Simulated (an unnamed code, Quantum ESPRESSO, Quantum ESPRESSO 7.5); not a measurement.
# Thickness dependence of honeycomb GaP

What does each added layer of honeycomb GaP bring in screening, and what does it do to the gap?

Calculated with Quantum ESPRESSO 7.5; plane-wave DFT, LDA, GBRV ultrasoft pseudopotentials (geometry by the unnamed code with PAW datasets; geometry under PBE and PBE-D3(BJ)).

**1. Set-up**

The cell holds 2 atoms: 1 P and 1 Ga. Cell: a = 3.900 Å, b = 3.900 Å, c = 17.400 Å, α = 90.0°, β = 90.0°, γ = 120.0°. It derives from GaP. Vacuum lies along c.

This sheet is a model structure: its symmetry is held, and its stability is not tested here.

**2. Geometry from the unnamed code, 1 layer**

A relaxation in the unnamed code fixes the structure of this slab for the runs on it.

Contents of input.yaml:

```yaml
crystal:
  lattice:
    - [3.9, 0.0, 0.0]
    - [-1.95, 3.3774990748, 0.0]
    - [0.0, 0.0, 17.4]
  atoms:
    - { symbol: P, position: [0.6666666667, 0.3333333333, 0.4885057471] }
    - { symbol: Ga, position: [0.3333333333, 0.6666666667, 0.5114942529] }
kpoints:
  mp_grid: { grid: [6, 6, 1] }
hamiltonian:
  xc: pbe
scf:
  occupations: { method: fermi_dirac, width: 0.05 }
  convergence: { dr2_threshold: 1.0e-08 }
efield:
  axis: 3
  dipole_correction: true
  ramp_position: 0.97
  ramp_width: 0.04
relax:
  f_tol: 0.01
  cell: { fix: [c, alpha, beta] }
output:
  write_potential: true
  write_density: true
  volumetric_format: npy
```

The run is started by

```console
$ dft run input.yaml --threads 2 --pin off --max-ram 4096MiB --backend cpu --events-out ev --progress --plain --runs-dir out
```

Numbers of over 12 decimals in the logs are rounded to 6 here.

What it wrote:

```text
Warning: relax.cell: scf.convergence.dr2_threshold = 1e-8 eV is looser than the 2e-10 eV advised for a relaxation that steers and ends on the stress (1e-10 eV for each atom of the cell: 2). What an SCF threshold leaves in a stress goes as its square root, and in the free energy as the threshold itself, and one threshold admits the most on a small cell: [figures from the program's tests cut] Set scf.convergence.dr2_threshold to 2e-10 eV or tighter. The threshold is an SCF's pass mark: one that does not reach it within its budget of iterations ends unconverged, or closes short of it on a stop that the run arms, and scf.convergence.dr2_threshold's page says what that costs each kind of run
Engine: dft, aarch64-unknown-linux-gnu
Pseudopotentials: kind: paw
Pseudopotential: P, paw, valence charge 5, recommended cutoff 420 eV (normal), P.paw
Pseudopotential: Ga, paw, valence charge 13, recommended cutoff 420 eV (normal), Ga.paw
Functional definition: PBE
  parameter kappa = 0.804
  parameter beta = 0.066725
  exchange = pbe_x(kappa = kappa, mu = beta*pi^2/3)
  correlation = pbe_c(beta = beta)
Crystal: 2 atoms, lattice volume = 229.197 Å³
Basis set: ecut = 420 eV, 4523 PW (Γ), exchange–correlation on 54×54×240 points (8 copies of the dense FFT grid, shifted against one another)
Bands: 13, of which v1, the nominal top of the filled ones, is band 9 counted from 1 (8 counted from 0)
Symmetry: 6 space group operations
Space group: P3m1 (ITA 156), of the structure as read, at distance tolerance 6.1e-5 Å
k-points: 7 of 36 (time reversal used)
Non-local potential: P, projectors of the file, l = 0: 2, l = 1: 2, l = 2: 2
Non-local potential: Ga, projectors of the file, l = 0: 2, l = 1: 2, l = 2: 3, l = 3: 1
PAW form: soft (Blöchl's): semilocal exchange-correlation on the pseudo side does not see the compensation charge
PAW one-centre angular grid: P, 110 points (default); XC on 64 Gauss nodes
PAW one-centre angular grid: Ga, 590 points (default); XC on 64 Gauss nodes
Initial density: superposition of atomic densities (neutral atoms: chi_scale 0, normalization atom), corrected by the library's trained network
Initial wavefunctions: pseudopotential atomic-orbital guess
Functional: x = pbe(κ = 0.804, μ = 0.219515), c = pbe(β = 0.066725)
SCF iter   1: F=—  HF=-4538.680914 eV  |F-HF|=—  |Δ(HF+E_count)|=         —  Δρ=1.53e-3  dr2=8.77e-3  ethr=1.77e-3  p=0.061 e·Å  D=4.81e-2 V/Å  ΔV_dip=-0.84 eV  dr2_dipole=1.45e-4  V_vac-E_F(+/−)=3.96/4.80 eV  ⟨swp⟩=7.4  Hψ=668  notcnv=0
efield: sawtooth ramp at fractional position 0.9700 (set: `efield.ramp_position`, or a place that a band, a saddle search or an elastic batch's reference lends), width 0.0400; the density the first Hamiltonian is built on has a dipole p = 0.061 e·Å; the dipole correction subtracts the counter field D = 4.81e-2 V/Å, which shifts the + side's vacuum level by -0.84 eV against the − side's; the planar-averaged density in the ramp window peaks in size at 1.7e-5 e/Å³
preconditioner: auto → none  [insulator: Δε(μ)=1.603 eV  Ē_g=14.649 eV  σ=0.050 eV  W_gap=1.00  n_scr=8 (ndim 8)  ℏωp=10.4 eV  f_vac=0.732  D(μ)=0.00/eV (n_scr^D=0)  ε∞_Penn≈1.5]
SCF iter   2: F=—  HF=-4538.679969 eV  |F-HF|=—  |Δ(HF+E_count)|=   9.45e-4  Δρ=7.46e-4  dr2=3.69e-3  ethr=4.87e-5  p=0.051 e·Å  D=4.05e-2 V/Å  ΔV_dip=-0.70 eV  dr2_dipole=4.57e-4  V_vac-E_F(+/−)=4.10/4.81 eV  ⟨swp⟩=3.1  Hψ=252  notcnv=0
SCF iter   3: F=—  HF=-4538.679892 eV  |F-HF|=—  |Δ(HF+E_count)|=   7.70e-5  Δρ=4.16e-4  dr2=1.62e-3  ethr=2.05e-5  p=0.064 e·Å  D=5.05e-2 V/Å  ΔV_dip=-0.88 eV  dr2_dipole=2.57e-4  V_vac-E_F(+/−)=4.02/4.90 eV  ⟨swp⟩=3.4  Hψ=185  notcnv=0
SCF iter   4: F=—  HF=-4538.679840 eV  |F-HF|=—  |Δ(HF+E_count)|=   5.21e-5  Δρ=1.89e-4  dr2=1.22e-4  ethr=9.01e-6  p=0.059 e·Å  D=4.66e-2 V/Å  ΔV_dip=-0.81 eV  dr2_dipole=3.27e-6  V_vac-E_F(+/−)=4.07/4.88 eV  ⟨swp⟩=2.3  Hψ=128  notcnv=0
SCF iter   5: F=—  HF=-4538.679923 eV  |F-HF|=—  |Δ(HF+E_count)|=   8.37e-5  Δρ=7.32e-5  dr2=1.62e-5  ethr=6.79e-7  p=0.059 e·Å  D=4.64e-2 V/Å  ΔV_dip=-0.81 eV  dr2_dipole=7.74e-7  V_vac-E_F(+/−)=4.09/4.89 eV  ⟨swp⟩=2.3  Hψ=176  notcnv=0
SCF iter   6: F=—  HF=-4538.679965 eV  |F-HF|=—  |Δ(HF+E_count)|=   4.13e-5  Δρ=1.51e-5  dr2=4.70e-7  ethr=8.99e-8  p=0.058 e·Å  D=4.62e-2 V/Å  ΔV_dip=-0.80 eV  dr2_dipole=1.89e-9  V_vac-E_F(+/−)=4.09/4.90 eV  ⟨swp⟩=2.0  Hψ=136  notcnv=0
SCF iter   7: F=—  HF=-4538.679966 eV  |F-HF|=—  |Δ(HF+E_count)|=   1.30e-6  Δρ=3.99e-6  dr2=3.22e-8  ethr=2.61e-9  p=0.058 e·Å  D=4.62e-2 V/Å  ΔV_dip=-0.80 eV  dr2_dipole=3.79e-10  V_vac-E_F(+/−)=4.09/4.90 eV  ⟨swp⟩=3.6  Hψ=186  notcnv=0
SCF iter   8: F=-4538.679966 eV  HF=-4538.679966 eV  |F-HF|=2.50e-8  |Δ(HF+E_count)|=   1.50e-9  Δρ=1.29e-6  dr2=2.34e-9  ethr=5.56e-11  p=0.058 e·Å  D=4.62e-2 V/Å  ΔV_dip=-0.80 eV  dr2_dipole=5.24e-12  V_vac-E_F(+/−)=4.09/4.90 eV  ⟨swp⟩=9.3  Hψ=548  notcnv=0
SCF 1 converged in 8 iterations: F = -4538.679966 eV  dr2 = 2.34e-9
  greatest PAW one-centre occupation: 0.995 electrons in one spin orbital (limit 2), on the Ga atom at site 1 (counted from 0), in its partial waves of l = 2
relax step   1: F+E_penalty+E_count = -4538.67996609 eV  Δ(F+E_penalty+E_count) = +0.000e0 eV  max|allowed force component| = 2.486e-2 eV/Å  Δτ_max = 0.0000 Å  P = -0.050 GPa  Ω = 229.197 Å³  fix = [c, alpha, beta]  reactions: c -0.007 GPa  (8 SCF iters, accepted)
Crystal: 2 atoms, lattice volume = 228.944 Å³
Initial density: handed on by an earlier stage of this run
Initial wavefunctions: those handed on with the density
iter 1 solved again at ethr=5.95e-8 eV; its pass at ethr=3.10e-3 eV (dr2=1.07e-5 eV) is discarded
SCF iter   1: F=—  HF=-4538.680124 eV  |F-HF|=—  |Δ(HF+E_count)|=         —  Δρ=7.06e-5  dr2=1.22e-5  ethr=5.95e-8  p=0.058 e·Å  D=4.62e-2 V/Å  ΔV_dip=-0.80 eV  dr2_dipole=2.55e-7  V_vac-E_F(+/−)=4.09/4.90 eV  ⟨swp⟩=3.1  Hψ=656  notcnv=0
efield: sawtooth ramp at fractional position 0.9700 (set: `efield.ramp_position`, or a place that a band, a saddle search or an elastic batch's reference lends), width 0.0400; the density the first Hamiltonian is built on has a dipole p = 0.058 e·Å; the dipole correction subtracts the counter field D = 4.62e-2 V/Å, which shifts the + side's vacuum level by -0.80 eV against the − side's; the planar-averaged density in the ramp window peaks in size at 4.6e-6 e/Å³
preconditioner: auto → none  [insulator: Δε(μ)=1.655 eV  Ē_g=14.636 eV  σ=0.050 eV  W_gap=1.00  n_scr=8 (ndim 8)  ℏωp=10.4 eV  f_vac=0.730  D(μ)=0.00/eV (n_scr^D=0)  ε∞_Penn≈1.5]
[...]
SCF iter   1: F=—  HF=-4538.680254 eV  |F-HF|=—  |Δ(HF+E_count)|=         —  Δρ=1.66e-4  dr2=4.89e-5  ethr=2.59e-7  p=0.058 e·Å  D=4.59e-2 V/Å  ΔV_dip=-0.80 eV  dr2_dipole=4.42e-6  V_vac-E_F(+/−)=4.09/4.89 eV  ⟨swp⟩=4.0  Hψ=679  notcnv=0
efield: sawtooth ramp at fractional position 0.9700 (set: `efield.ramp_position`, or a place that a band, a saddle search or an elastic batch's reference lends), width 0.0400; the density the first Hamiltonian is built on has a dipole p = 0.058 e·Å; the dipole correction subtracts the counter field D = 4.59e-2 V/Å, which shifts the + side's vacuum level by -0.80 eV against the − side's; the planar-averaged density in the ramp window peaks in size at 4.7e-6 e/Å³
preconditioner: auto → none  [insulator: Δε(μ)=1.649 eV  Ē_g=14.647 eV  σ=0.050 eV  W_gap=1.00  n_scr=8 (ndim 8)  ℏωp=10.4 eV  f_vac=0.731  D(μ)=0.00/eV (n_scr^D=0)  ε∞_Penn≈1.5]
SCF iter   2: F=—  HF=-4538.680251 eV  |F-HF|=—  |Δ(HF+E_count)|=   2.70e-6  Δρ=7.99e-5  dr2=1.66e-5  ethr=2.59e-7  p=0.056 e·Å  D=4.45e-2 V/Å  ΔV_dip=-0.77 eV  dr2_dipole=1.89e-6  V_vac-E_F(+/−)=4.11/4.88 eV  ⟨swp⟩=2.4  Hψ=131  notcnv=0
SCF iter   3: F=—  HF=-4538.680248 eV  |F-HF|=—  |Δ(HF+E_count)|=   3.18e-6  Δρ=4.66e-5  dr2=8.07e-6  ethr=9.21e-8  p=0.057 e·Å  D=4.52e-2 V/Å  ΔV_dip=-0.79 eV  dr2_dipole=1.51e-6  V_vac-E_F(+/−)=4.10/4.89 eV  ⟨swp⟩=2.7  Hψ=141  notcnv=0
SCF iter   4: F=—  HF=-4538.680256 eV  |F-HF|=—  |Δ(HF+E_count)|=   7.93e-6  Δρ=2.23e-5  dr2=5.69e-7  ethr=4.48e-8  p=0.057 e·Å  D=4.49e-2 V/Å  ΔV_dip=-0.78 eV  dr2_dipole=3.22e-8  V_vac-E_F(+/−)=4.10/4.88 eV  ⟨swp⟩=2.0  Hψ=108  notcnv=0
SCF iter   5: F=—  HF=-4538.680256 eV  |F-HF|=—  |Δ(HF+E_count)|=   3.43e-8  Δρ=6.80e-6  dr2=5.66e-8  ethr=3.16e-9  p=0.057 e·Å  D=4.48e-2 V/Å  ΔV_dip=-0.78 eV  dr2_dipole=3.70e-9  V_vac-E_F(+/−)=4.10/4.88 eV  ⟨swp⟩=3.0  Hψ=157  notcnv=0
SCF iter   6: F=-4538.680256 eV  HF=-4538.680256 eV  |F-HF|=1.58e-9  |Δ(HF+E_count)|=   2.61e-8  Δρ=1.36e-6  dr2=2.24e-9  ethr=5.56e-11  p=0.057 e·Å  D=4.48e-2 V/Å  ΔV_dip=-0.78 eV  dr2_dipole=6.93e-12  V_vac-E_F(+/−)=4.10/4.88 eV  ⟨swp⟩=8.4  Hψ=665  notcnv=0
SCF 3 converged in 6 iterations: F = -4538.680256 eV  dr2 = 2.24e-9
relax step   3: F+E_penalty+E_count = -4538.68025604 eV  Δ(F+E_penalty+E_count) = -1.210e-4 eV  max|allowed force component| = 1.169e-3 eV/Å  Δτ_max = 0.0052 Å  P = +0.001 GPa  Ω = 228.778 Å³  energy of the carried Pulay correction = +1.768e-5 eV  fix = [c, alpha, beta]  reactions: c -0.000 GPa  (6 SCF iters, accepted)
Initial wavefunctions: pseudopotential atomic-orbital guess (no wavefunctions were taken with the density)
iter 1 solved again at ethr=8.31e-7 eV; its pass at ethr=3.10e-3 eV (dr2=1.50e-4 eV) is discarded
SCF iter   1: F=—  HF=-4538.680231 eV  |F-HF|=—  |Δ(HF+E_count)|=         —  Δρ=1.97e-6  dr2=4.95e-9  ethr=8.31e-7  p=0.057 e·Å  D=4.48e-2 V/Å  ΔV_dip=-0.78 eV  dr2_dipole=1.64e-11  V_vac-E_F(+/−)=4.10/4.88 eV  ⟨swp⟩=3.6  Hψ=929  notcnv=0
efield: sawtooth ramp at fractional position 0.9700 (set: `efield.ramp_position`, or a place that a band, a saddle search or an elastic batch's reference lends), width 0.0400; the density the first Hamiltonian is built on has a dipole p = 0.057 e·Å; the dipole correction subtracts the counter field D = 4.48e-2 V/Å, which shifts the + side's vacuum level by -0.78 eV against the − side's; the planar-averaged density in the ramp window peaks in size at 4.7e-6 e/Å³
eigensolver tolerance schedule: the retry pair's looser diagonalisation over-reported the residual by 30223.96 of it (diagonalisation noise at an unbounded share of the residual, at the tolerance the schedule requests for it); recorded, not acted on — ethr = c·dr2/N_el stays at c = 1.0e-1
preconditioner: auto → none  [insulator: Δε(μ)=1.648 eV  Ē_g=14.651 eV  σ=0.050 eV  W_gap=1.00  n_scr=8 (ndim 8)  ℏωp=10.4 eV  f_vac=0.730  D(μ)=0.00/eV (n_scr^D=0)  ε∞_Penn≈1.5]
SCF iter   2: F=—  HF=-4538.680240 eV  |F-HF|=—  |Δ(HF+E_count)|=   9.05e-6  Δρ=1.13e-6  dr2=2.20e-9  ethr=2.75e-11  p=0.057 e·Å  D=4.48e-2 V/Å  ΔV_dip=-0.78 eV  dr2_dipole=1.31e-11  V_vac-E_F(+/−)=4.10/4.88 eV  ⟨swp⟩=14.4  Hψ=785  notcnv=0
SCF iter   3: F=-4538.680240 eV  HF=-4538.680240 eV  |F-HF|=3.61e-10  |Δ(HF+E_count)|=  3.84e-10  Δρ=5.71e-7  dr2=3.66e-10  ethr=1.22e-11  p=0.057 e·Å  D=4.48e-2 V/Å  ΔV_dip=-0.78 eV  dr2_dipole=6.93e-13  V_vac-E_F(+/−)=4.10/4.88 eV  ⟨swp⟩=6.0  Hψ=517  notcnv=0
SCF 4 converged in 3 iterations: F = -4538.680240 eV  dr2 = 3.66e-10
relax step   4: F+E_penalty+E_count = -4538.68024038 eV  Δ(F+E_penalty+E_count) = +1.566e-5 eV  max|allowed force component| = 1.177e-3 eV/Å  Δτ_max = 0.0000 Å  P = +0.001 GPa  Ω = 228.778 Å³  fix = [c, alpha, beta]  reactions: c -0.000 GPa  stress off target by 9.11e-4 GPa on what of the cell is left free  SCF on the basis re-selected at this cell (its energy is not comparable with the rows above)  (3 SCF iters)
basis re-selected at this cell: Δ(F+E_penalty+E_count) = +1.566e-5 eV, ΔP = -0.000 GPa vs the last step (what re-selecting the basis moved, of the pressure what is left beyond the Pulay correction that the steps carried, after the strain that the cell walked since its last selection, with what the two solves' SCF thresholds leave and, on support functions, any second-order correction that the steps lacked; it is no m [...]
SCF converged after 3 iterations
Free energy (F): -4538.680240 eV
Harris-Foulkes:  -4538.680240 eV  (|F-HF|=3.61e-10)
Internal energy: -4538.680240 eV  (E = F + TS)
E sigma→0 (E₀):  -4538.680240 eV
Fermi energy:    -2.366922 eV
Dipole field:    D = 0.044805 V/Å  (p = 0.056647 e·Å, saw-weighted, corrected)
Work function:   Φ+ = 4.1041 eV   Φ− = 4.8837 eV
Levels:          The Fermi level and band energies are counted from a zero that moves with the ramp; work functions are not
--- Per-component energies (eV) ---
  E_band       = -236.913742
  E_kinetic    = 183.953047
  E_local      = -7301.229552  (includes V_loc(G=0)·N_el)
  E_nonlocal   = 458.023839
  E_hartree    = 3478.385138
  E_xc         = -129.410457
  E_vxc        = -117.011108  (∫ρ·V_xc dr)
  E_paw        = -2557.306166  (= ΣΔE_a)
  E_vpaw       = -417.213342  (= ΣTr[D̂ρ^β])
  E_aug_tail   = -0.000111  (compensation charges beyond the density's cutoff)
  E_efield     = 0.001269  (sawtooth field / dipole correction)
  E_vefield    = -0.206977  (∫n·V_field dr)
  E_ewald      = 1328.902753
  E_smearing   = -0.000000  (= −TS)
  E_closure    = 0.000000  (closes the sum)
  Σ components = -4538.680240   (vs F -4538.680240, Δ=0.00e0)
--- Forces (eV/Å), atoms counted from 1 ---
  atom   1  P     -0.00000000    -0.00000000     0.00118533
  atom   2  Ga     0.00000000     0.00000000    -0.00116810
  max |Σ_I F_I| component: 1.72e-5 eV/Å
--- Stress (GPa, compression-positive) ---
        0.000911       0.000000      -0.000000
        0.000000       0.000911       0.000000
       -0.000000       0.000000      -0.000321
  P = ⅓ Tr σ = 0.0005 GPa (0.005 kbar)
--- Band table (eV; the first three rows and the last of 7) ---
  k-point 0: bands = [... 5 lower, -14.2064, -5.4795, -3.6746, -3.6746, -1.5602, 0.5861, 1.6278, 1.6278]
  k-point 1: bands = [... 5 lower, -13.9259, -5.8784, -4.9607, -4.1424, -0.4010, 0.7678, 1.8906, 2.3646]
  k-point 2: bands = [... 5 lower, -13.1574, -8.1630, -4.8375, -4.2763, -0.7348, 0.2056, 2.4124, 3.4061]
  k-point 6: bands = [... 5 lower, -12.1711, -9.3916, -6.7925, -3.2083, -1.0227, 2.5405, 2.9434, 4.4435]
--- Relaxed structure (3 steps of the walk, 3 accepted, 1 SCFs on fresh bases) ---
  F+E_penalty+E_count = -4538.68024038 eV   max|allowed force component| = 1.177e-3 eV/Å   (the final SCF, on the basis selected at the relaxed cell)
  cell:  # Å, volume = 228.7778 Å³
    - [3.896431, 0, 0]
    - [-1.948216, 3.374409, 0]
    - [0, 0, 17.4]
  atoms:
    - { symbol: P, position: [0.666667, 0.333333, 0.488907] }
    - { symbol: Ga, position: [0.333333, 0.666667, 0.511093] }
```

Elapsed: 4.7 s, on 2 threads of Arm Neoverse V1, shared host; peak memory 0.39 GiB.

Step by step:

```csv
step,energy less that of the first step (eV),largest force component (eV/Å),pressure (GPa),volume (Å³)
1,0.0000,0.0249,-0.05,229.20
2,-0.0002,0.0172,-0.03,228.94
3,-0.0003,0.0012,0.00,228.78
4*,-0.0003,0.0012,0.00,228.78
```

Relaxation steps marked * repeat the geometry before them on a plane-wave basis chosen anew for their cell, so energy and pressure can jump there.

Forces are held to the 6 operations that the run works with; a distortion that breaks them can't arise in this run.

```csv
cell as run,before,after,change
a (Å),3.900,3.896,-0.1 %
b (Å),3.900,3.896,-0.1 %
```

Final coordinates:

```
P Ga
1.0
     3.89643    0.00000    0.00000
    -1.94822    3.37441    0.00000
     0.00000    0.00000   17.40000
P Ga
1 1
Direct
  0.66667 0.33333 0.48891
  0.33333 0.66667 0.51109
```

Numbers from this step:

- free energy: -4538.6802 eV
- Fermi energy: -2.367 eV
- gap by band count: 1.648 eV
- symmetry operations: 6
- dipole along the normal: 0.05665 e·Å
- vacuum level at the upper face over a Fermi level inside the gap: 4.104 eV
- vacuum level at the lower face over a Fermi level inside the gap: 4.884 eV

(Part 1 of 7 ends here.)

[Logs are printed without paths, hosts, clocks, repeated set-up lines and the standing remarks that a program may print on its own settings, such as how far it seeks lower states.]

[Hosts, paths, dates, database ids (printed as entryN), source tags and the programs' standing remarks are cut or masked in the printed files.]

[Maps of the electrostatic potential energy from the unnamed code leave out the sawtooth potential of an applied field or a dipole correction, so their vacuum need not be flat; planar profiles and work functions include it.]
